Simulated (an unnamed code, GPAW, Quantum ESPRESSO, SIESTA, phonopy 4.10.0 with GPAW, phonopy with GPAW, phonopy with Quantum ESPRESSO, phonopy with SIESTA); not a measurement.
# Rb3SI (Pm-3m): modes at Γ in several programs, part 2 of 3

Wanted: relaxed cell and Γ modes of Rb3SI (Pm-3m), from more than one program.

Quantum ESPRESSO 7.5; DFT PBE, plane waves, GBRV ultrasoft pseudopotentials (first level; the others are named where they enter).

So far, highest optical zone-centre mode (no LO-TO term) (cm⁻¹): step 5 (force constants by phonopy, Quantum ESPRESSO PBE (own cell)) 174.

The structure was built from a prototype and need not be the compound's stable phase.

**7. Displaced cells, GPAW PBE (own cell)**

Level of this step: DFT PBE, scalar-relativistic, plane waves, GPAW PAW setups (GPAW).

forces.py reads:

```python
import os
import numpy as np
from ase.io import read, write
from gpaw import GPAW, PW, FermiDirac
from glob import glob
from ase.parallel import parprint, world

def calculator(label):
    return GPAW(mode=PW(500), xc='PBE', kpts={'size': (4, 4, 4), 'gamma': True}, occupations=FermiDirac(0.01),
                convergence={'forces': 1e-4, 'density': 1e-7}, maxiter=200, txt=label + '.txt')

forces = []
for name in sorted(glob('POSCAR-*')):
    atoms = read(name, format='vasp')
    atoms.calc = calculator(name.replace('POSCAR', 'disp'))
    forces.append(atoms.get_forces())
    parprint(name, 'energy', round(atoms.get_potential_energy(), 6), 'eV  largest force', round(float(abs(forces[-1]).max()), 5), 'eV/A', flush=True)
if world.rank == 0:
    np.save('forces.npy', np.array(forces))
```

POSCAR reads:

```
I  S  Rb
 1.0000000000000000
     6.3450799000000000    0.0000000000000000    0.0000000000000000
     0.0000000000000000    6.3450799000000000    0.0000000000000000
     0.0000000000000000    0.0000000000000000    6.3450799000000000
 I   S   Rb 
   1   1   3
Direct
  0.0000000000000000  0.0000000000000000  0.0000000000000000
  0.5000000000000000  0.5000000000000000  0.5000000000000000
  0.5000000000000000  0.5000000000000000  0.0000000000000000
  0.5000000000000000  0.0000000000000000  0.5000000000000000
  0.0000000000000000  0.5000000000000000  0.5000000000000000
```

displace.py reads:

```python
import phonopy
from phonopy.interface.calculator import read_crystal_structure, write_supercells_with_displacements

cell, info = read_crystal_structure('POSCAR', interface_mode='vasp')
ph = phonopy.Phonopy(cell, supercell_matrix=[1, 1, 1], primitive_matrix='P')
ph.generate_displacements(distance=0.02)
write_supercells_with_displacements('vasp', ph.supercell, ph.supercells_with_displacements)
ph.save('phonopy_disp.yaml')
print(len(ph.supercells_with_displacements), 'displaced supercells of', len(ph.supercell), 'atoms')
```

Launch:

```console
python displace.py
mpirun -n 2 gpaw python forces.py
```

The program printed:

```text
POSCAR-001 energy -14.020492 eV  largest force 0.00504 eV/A
POSCAR-002 energy -14.019969 eV  largest force 0.05246 eV/A
POSCAR-003 energy -14.020159 eV  largest force 0.04659 eV/A
```

Hardware: 2 MPI ranks of Arm Neoverse V1, shared host.

Numbers from this step:

```
net force left over, by displaced cell : 0, 0, 1.00e-5 eV/Å
```

The largest force components lie between 0.0050 and 0.052 eV/Å.

**8. Force constants by phonopy, GPAW PBE (own cell)**

phonons.py reads:

```python
import numpy as np
import phonopy

ph = phonopy.load('phonopy_disp.yaml', produce_fc=False, is_nac=False)
f = np.load('forces.npy')
ph.forces = f - f.mean(axis=1, keepdims=True)
ph.produce_force_constants()
ph.symmetrize_force_constants()
ph.run_qpoints([[0, 0, 0]])
print('THz', np.round(ph.qpoints.frequencies[0], 3))
ph.set_irreps([0, 0, 0], degeneracy_tolerance=0.05)
ph.show_irreps()
```

Launch:

```console
python phonons.py
```

The program printed:

```text
THz [-0.734 -0.734 -0.734 -0.367 -0.367 -0.367 -0.    -0.     0.     1.817
  1.817  1.817  5.205  5.205  5.205]

-------------------------------
  Irreducible representations
-------------------------------
q-point: [0. 0. 0.]
Point group: m-3m
Point group at q-point: m-3m

Original rotation matrices:

     1         2         3         4         5         6
 --------  --------  --------  --------  --------  --------
  1  0  0  -1  0  0   0 -1  0   0  1  0  -1  0  0   1  0  0
  0  1  0   0 -1  0   1  0  0  -1  0  0   0 -1  0   0  1  0
  0  0  1   0  0 -1   0  0  1   0  0 -1   0  0  1   0  0 -1

     7         8         9        10        11        12
 --------  --------  --------  --------  --------  --------
  0  1  0   0 -1  0   1  0  0  -1  0  0   0 -1  0   0  1  0
 -1  0  0   1  0  0   0 -1  0   0  1  0  -1  0  0   1  0  0
  0  0  1   0  0 -1   0  0 -1   0  0  1   0  0 -1   0  0  1

    13        14        15        16        17        18
 --------  --------  --------  --------  --------  --------
 -1  0  0   1  0  0   0  1  0   0 -1  0   0  0  1   0  0 -1
  0  1  0   0 -1  0   1  0  0  -1  0  0   1  0  0  -1  0  0
  0  0 -1   0  0  1   0  0 -1   0  0  1   0  1  0   0 -1  0

    19        20        21        22        23        24
 --------  --------  --------  --------  --------  --------
  0  0  1   0  0 -1   0  0  1   0  0 -1   0  0  1   0  0 -1
  0 -1  0   0  1  0  -1  0  0   1  0  0   0  1  0   0 -1  0
  1  0  0  -1  0  0   0 -1  0   0  1  0  -1  0  0   1  0  0

    25        26        27        28        29        30
 --------  --------  --------  --------  --------  --------
  0  0 -1   0  0  1   0  0 -1   0  0  1   0  0 -1   0  0  1
  1  0  0  -1  0  0   0 -1  0   0  1  0  -1  0  0   1  0  0
  0 -1  0   0  1  0  -1  0  0   1  0  0   0  1  0   0 -1  0

    31        32        33        34        35        36
 --------  --------  --------  --------  --------  --------
  0  0 -1   0  0  1   0  1  0   0 -1  0   1  0  0  -1  0  0
[...]
37        38        39        40        41        42
 --------  --------  --------  --------  --------  --------
[...]
43        44        45        46        47        48
 --------  --------  --------  --------  --------  --------
[...]
Transformation matrix:

 1.000  0.000  0.000
 0.000  1.000  0.000
 0.000  0.000  1.000

Rotation matrices after transformation matrix:

     E         i        C4        S4       C4^2       sgh
 --------  --------  --------  --------  --------  --------
[...]
C4        S4       C4^2       sgh       C2        sgd
 --------  --------  --------  --------  --------  --------
[...]
C4^2       sgh       C2        sgd       C3        S6
 --------  --------  --------  --------  --------  --------
[...]
C2        sgd       C3        S6        C4        S4
 --------  --------  --------  --------  --------  --------
[...]
C3        S6        C2        sgd       C3        S6
 --------  --------  --------  --------  --------  --------
[...]
C4        S4        C3        S6        C4        S4
 --------  --------  --------  --------  --------  --------
[...]
0  1  0   0 -1  0   0  0  1   0  0 -1   0  0  1   0  0 -1
  1  0  0  -1  0  0   1  0  0  -1  0  0   0 -1  0   0  1  0

    C3        S6        C2        sgd       C3        S6
 --------  --------  --------  --------  --------  --------
  0 -1  0   0  1  0  -1  0  0   1  0  0   0 -1  0   0  1  0
  0  0  1   0  0 -1   0  0  1   0  0 -1   0  0 -1   0  0  1
 -1  0  0   1  0  0   0  1  0   0 -1  0   1  0  0  -1  0  0

    C2        sgd       C3        S6        C4        S4
 --------  --------  --------  --------  --------  --------
 -1  0  0   1  0  0   0  1  0   0 -1  0   1  0  0  -1  0  0
  0  0 -1   0  0  1   0  0 -1   0  0  1   0  0 -1   0  0  1
  0 -1  0   0  1  0  -1  0  0   1  0  0   0  1  0   0 -1  0

Character table:

  1 (  -0.734): T1u
    ( 3,   0.0) ( 3, 180.0) ( 1,   0.0) ( 1, 180.0) ( 1, 180.0) ( 1,   0.0)
    ( 1,   0.0) ( 1, 180.0) ( 1, 180.0) ( 1,   0.0) ( 1, 180.0) ( 1,   0.0)
    ( 1, 180.0) ( 1,   0.0) ( 1, 180.0) ( 1,   0.0) ( 0,   0.0) ( 0,   0.0)
    ( 1, 180.0) ( 1,   0.0) ( 0,   0.0) ( 0,   0.0) ( 1,   0.0) ( 1, 180.0)
    ( 0,   0.0) ( 0,   0.0) ( 1, 180.0) ( 1,   0.0) ( 0,   0.0) ( 0,   0.0)
    ( 1,   0.0) ( 1, 180.0) ( 0,   0.0) ( 0,   0.0) ( 1,   0.0) ( 1, 180.0)
    ( 0,   0.0) ( 0,   0.0) ( 1, 180.0) ( 1,   0.0) ( 0,   0.0) ( 0,   0.0)
    ( 1, 180.0) ( 1,   0.0) ( 0,   0.0) ( 0,   0.0) ( 1,   0.0) ( 1, 180.0)

  4 (  -0.367): T2u
    ( 3,   0.0) ( 3, 180.0) ( 1, 180.0) ( 1,   0.0) ( 1, 180.0) ( 1,   0.0)
    ( 1, 180.0) ( 1,   0.0) ( 1, 180.0) ( 1,   0.0) ( 1,   0.0) ( 1, 180.0)
    ( 1, 180.0) ( 1,   0.0) ( 1,   0.0) ( 1, 180.0) ( 0,   0.0) ( 0,   0.0)
    ( 1,   0.0) ( 1, 180.0) ( 0,   0.0) ( 0,   0.0) ( 1, 180.0) ( 1,   0.0)
    ( 0,   0.0) ( 0,   0.0) ( 1,   0.0) ( 1, 180.0) ( 0,   0.0) ( 0,   0.0)
    ( 1, 180.0) ( 1,   0.0) ( 0,   0.0) ( 0,   0.0) ( 1, 180.0) ( 1,   0.0)
    ( 0,   0.0) ( 0,   0.0) ( 1,   0.0) ( 1, 180.0) ( 0,   0.0) ( 0,   0.0)
    ( 1,   0.0) ( 1, 180.0) ( 0,   0.0) ( 0,   0.0) ( 1, 180.0) ( 1,   0.0)

  7 (  -0.000): T1u
[...]
10 (   1.817): T1u
[...]
13 (   5.205): T1u
    ( 3,   0.0) ( 3, 180.0) ( 1,   0.0) ( 1, 180.0) ( 1, 180.0) ( 1,   0.0)
    ( 1,   0.0) ( 1, 180.0) ( 1, 180.0) ( 1,   0.0) ( 1, 180.0) ( 1,   0.0)
    ( 1, 180.0) ( 1,   0.0) ( 1, 180.0) ( 1,   0.0) ( 0,   0.0) ( 0,   0.0)
    ( 1, 180.0) ( 1,   0.0) ( 0,   0.0) ( 0,   0.0) ( 1,   0.0) ( 1, 180.0)
    ( 0,   0.0) ( 0,   0.0) ( 1, 180.0) ( 1,   0.0) ( 0,   0.0) ( 0,   0.0)
    ( 1,   0.0) ( 1, 180.0) ( 0,   0.0) ( 0,   0.0) ( 1,   0.0) ( 1, 180.0)
    ( 0,   0.0) ( 0,   0.0) ( 1, 180.0) ( 1,   0.0) ( 0,   0.0) ( 0,   0.0)
    ( 1, 180.0) ( 1,   0.0) ( 0,   0.0) ( 0,   0.0) ( 1,   0.0) ( 1, 180.0)
```

Worked out from the results:

* highest optical zone-centre mode (no LO-TO term): 173.6 cm⁻¹
* lowest optical zone-centre mode: -24.48 cm⁻¹

No LO-TO term; unit eigenvectors of the mass-weighted matrix. Modes at Γ, with each element's share of the kinetic energy (negative means imaginary):

```
mode  frequency (cm⁻¹)  symmetry  I %  S %  Rb %
   1             -24.5       T1u   60    0    40
   2             -24.5       T1u   60    0    40
   3             -24.5       T1u   60    0    40
   4             -12.2       T2u    0    0   100
   5             -12.2       T2u    0    0   100
   6             -12.2       T2u    0    0   100
   7               0.0       T1u   31    8    62
   8               0.0       T1u   31    8    62
   9               0.0       T1u   31    8    62
  10              60.6       T1u   10   21    69
  11              60.6       T1u   10   21    69
  12              60.6       T1u   10   21    69
  13             173.6       T1u    0   71    29
  14             173.6       T1u    0   71    29
  15             173.6       T1u    0   71    29
```

The highest optical mode goes from 174.0 cm⁻¹ in the first level to 173.6 cm⁻¹, in a cell 0.1 % larger.

**9. Side by side: Quantum ESPRESSO PBE GBRV ultrasoft 40 (own cell) and GPAW PBE 500 (own cell)**

Modes are matched by rank at each shared wavevector, so modes of unlike symmetry can be paired where their order differs.

Worked out from the results:

```yaml
root_mean_square_difference: 0.77 cm⁻¹
largest_difference: 1.02 cm⁻¹
```

Mode numbers are those of the first run; the acoustic modes at Γ are left out. Frequencies side by side, by row:

```
q (reciprocal lattice)  mode  Quantum ESPRESSO PBE GBRV ultrasoft 40 (own cell) (cm⁻¹)  GPAW PBE 500 (own cell) (cm⁻¹)
                 0 0 0     1                                                    -25.47                          -24.48
                 0 0 0     2                                                    -25.47                          -24.48
                 0 0 0     3                                                    -25.47                          -24.48
                 0 0 0     4                                                     -11.8                          -12.25
                 0 0 0     5                                                     -11.8                          -12.25
                 0 0 0     6                                                     -11.8                          -12.25
                 0 0 0    10                                                     61.61                           60.59
                 0 0 0    11                                                     61.61                           60.59
                 0 0 0    12                                                     61.61                           60.59
                 0 0 0    13                                                       174                           173.6
                 0 0 0    14                                                       174                           173.6
                 0 0 0    15                                                       174                           173.6
```

The largest difference on the solved modes is 1.02 cm⁻¹, 0.59 % of the first level's highest frequency.

**10. Relaxing the cell, SIESTA PBE SZP**

A level has its own equilibrium cell, which is sought here; levels that aren't relaxed below take the first one's cell. Strictly confined atomic orbitals (SZP) keep the basis small; forces then carry an error of the basis and a ripple from the real-space grid.

This step: DFT PBE, numerical atomic orbitals (SZP), PseudoDojo norm-conserving pseudopotentials converted to PSML (SIESTA 5.4.2).

relax.py reads:

```python
import os
import numpy as np
from ase.io import read, write
from ase.units import Rydberg
from ase.calculators.siesta import Siesta
from ase.calculators.siesta.parameters import Species
from ase.constraints import FixSymmetry
from ase.optimize import BFGS
from ase.filters import FrechetCellFilter

def calculator(label):
    return Siesta(label='siesta', directory=label, command='mpirun -n 2 siesta < PREFIX.fdf > PREFIX.out', xc='PBE', basis_set='SZP',
                  energy_shift=0.005 * Rydberg, mesh_cutoff=800 * Rydberg, spin='non-polarized', pseudo_path=os.path.abspath('pseudo'), symlink_pseudos=True,
                  species=[Species(symbol=e, basis_set='SZP', pseudopotential=e + '.psml') for e in ['I', 'S', 'Rb']],
                  fdf_arguments={'kgrid.MonkhorstPack': ['4 0 0 0.0', '0 4 0 0.0', '0 0 4 0.0'], 'SCF.DM.Tolerance': 1e-6, 'MaxSCFIterations': 200, 'SCF.MustConverge': True,
                                 'ElectronicTemperature': '0.01 eV', 'SCF.Mixer.Weight': 0.2, 'SCF.Mixer.History': 8, 'Diag.ParallelOverK': True,
                                 'Grid.CellSampling': ['0.5 0.5 0.0', '0.5 0.0 0.5', '0.0 0.5 0.5']})

atoms = read('POSCAR')
atoms.set_constraint(FixSymmetry(atoms, symprec=1e-3))
atoms.calc = calculator('relax')
opt = BFGS(FrechetCellFilter(atoms), trajectory='relax.traj')
if not opt.run(fmax=0.002, steps=80):
    raise RuntimeError('relaxation not converged')
print('cell', atoms.cell.cellpar().round(4), 'volume per atom', round(atoms.get_volume() / len(atoms), 4))
```

POSCAR reads:

```
I  S  Rb
 1.0000000000000000
     6.3431790999999977    0.0000000000000000    0.0000000000000000
     0.0000000000000000    6.3431790999999977    0.0000000000000000
     0.0000000000000000    0.0000000000000000    6.3431790999999977
 I   S   Rb 
   1   1   3
Direct
  0.0000000000000000  0.0000000000000000  0.0000000000000000
  0.5000000000000000  0.5000000000000000  0.5000000000000000
  0.5000000000000000  0.5000000000000000  0.0000000000000000
  0.5000000000000000  0.0000000000000000  0.5000000000000000
  0.0000000000000000  0.5000000000000000  0.5000000000000000
```

Launch:

```console
python relax.py
```

The program printed:

```text
[clock times left out]
Step          Energy          fmax
BFGS:    0    -2865.610935        0.332991
BFGS:    1    -2865.615590        0.321229
BFGS:    2    -2865.676867        0.001641
cell [ 6.5164  6.5164  6.5164 90.     90.     90.    ] volume per atom 55.3406
```

Hardware: 2 MPI ranks.

The steps of the relaxation:

```
step  energy less that of the first step (eV)  volume (Å³)
   1                                   0.0000       255.22
   2                                  -0.0047       255.95
   3                                  -0.0659       276.70
```

```
conventional cell, symmetrised  before  after  change
                         a (Å)   6.343  6.516  +2.7 %
                         b (Å)   6.343  6.516  +2.7 %
                         c (Å)   6.343  6.516  +2.7 %
              volume (Å³/atom)   51.04  55.34  +8.4 %
```

Final coordinates:

```xyz
5
Lattice="6.5164 0.0000 0.0000 0.0000 6.5164 0.0000 0.0000 0.0000 6.5164" Properties=species:S:1:pos:R:3 pbc="T T T"
I     0.0000    0.0000    0.0000
S     3.2582    3.2582    3.2582
Rb    3.2582    3.2582    0.0000
Rb    3.2582    0.0000    3.2582
Rb    0.0000    3.2582    3.2582
```

Numbers from this step:

```yaml
volume_per_atom: 55.34 Å³
```

Its volume is 8.4 % above that of the first level, more than one functional should allow: the basis or the potentials of one of the two are at fault.

**11. Forces on displaced atoms, SIESTA PBE SZP (own cell)**

forces.py reads:

```python
import os
import numpy as np
from ase.io import read, write
from ase.units import Rydberg
from ase.calculators.siesta import Siesta
from ase.calculators.siesta.parameters import Species
from glob import glob

def calculator(label):
    return Siesta(label='siesta', directory=label, command='mpirun -n 2 siesta < PREFIX.fdf > PREFIX.out', xc='PBE', basis_set='SZP',
                  energy_shift=0.005 * Rydberg, mesh_cutoff=800 * Rydberg, spin='non-polarized', pseudo_path=os.path.abspath('pseudo'), symlink_pseudos=True,
                  species=[Species(symbol=e, basis_set='SZP', pseudopotential=e + '.psml') for e in ['I', 'S', 'Rb']],
                  fdf_arguments={'kgrid.MonkhorstPack': ['4 0 0 0.0', '0 4 0 0.0', '0 0 4 0.0'], 'SCF.DM.Tolerance': 1e-6, 'MaxSCFIterations': 200, 'SCF.MustConverge': True,
                                 'ElectronicTemperature': '0.01 eV', 'SCF.Mixer.Weight': 0.2, 'SCF.Mixer.History': 8, 'Diag.ParallelOverK': True,
                                 'Grid.CellSampling': ['0.5 0.5 0.0', '0.5 0.0 0.5', '0.0 0.5 0.5']})

forces = []
for name in sorted(glob('POSCAR-*')):
    atoms = read(name, format='vasp')
    atoms.calc = calculator(name.replace('POSCAR', 'disp'))
    forces.append(atoms.get_forces())
    print(name, 'energy', round(atoms.get_potential_energy(), 6), 'eV  largest force', round(float(abs(forces[-1]).max()), 5), 'eV/A', flush=True)
np.save('forces.npy', np.array(forces))
```

POSCAR reads:

```
I  S  Rb
 1.0000000000000000
     6.5163535999999960    0.0000000000000000    0.0000000000000000
     0.0000000000000000    6.5163535999999960    0.0000000000000000
     0.0000000000000000    0.0000000000000000    6.5163535999999960
 I   S   Rb 
   1   1   3
Direct
  0.0000000000000000  0.0000000000000000  0.0000000000000000
  0.5000000000000000  0.5000000000000000  0.5000000000000000
  0.5000000000000000  0.5000000000000000  0.0000000000000000
  0.5000000000000000  0.0000000000000000  0.5000000000000000
  0.0000000000000000  0.5000000000000000  0.5000000000000000
```

displace.py is that of step 7.

Launch:

```console
python displace.py
python forces.py
```

The program printed:

```text
POSCAR-001 energy -2865.676885 eV  largest force 0.00568 eV/A
POSCAR-002 energy -2865.676235 eV  largest force 0.06329 eV/A
POSCAR-003 energy -2865.67654 eV  largest force 0.05427 eV/A
```

Numbers from this step:

```yaml
net_force_left_over_by_displaced_cell: 0, 0, 0 eV/Å
```

The largest force components lie between 0.0057 and 0.063 eV/Å.

(Part 2 of 3 ends here.)

[Host names and launcher messages were left out of these logs when they were recorded.]

[Logs are printed without paths, hosts, clocks, repeated set-up lines and the standing remarks that a program may print on its own settings, such as how far it seeks lower states.]

[Hosts, paths, dates, database ids (printed as entryN), source tags and the programs' standing remarks are cut or masked in the printed files.]
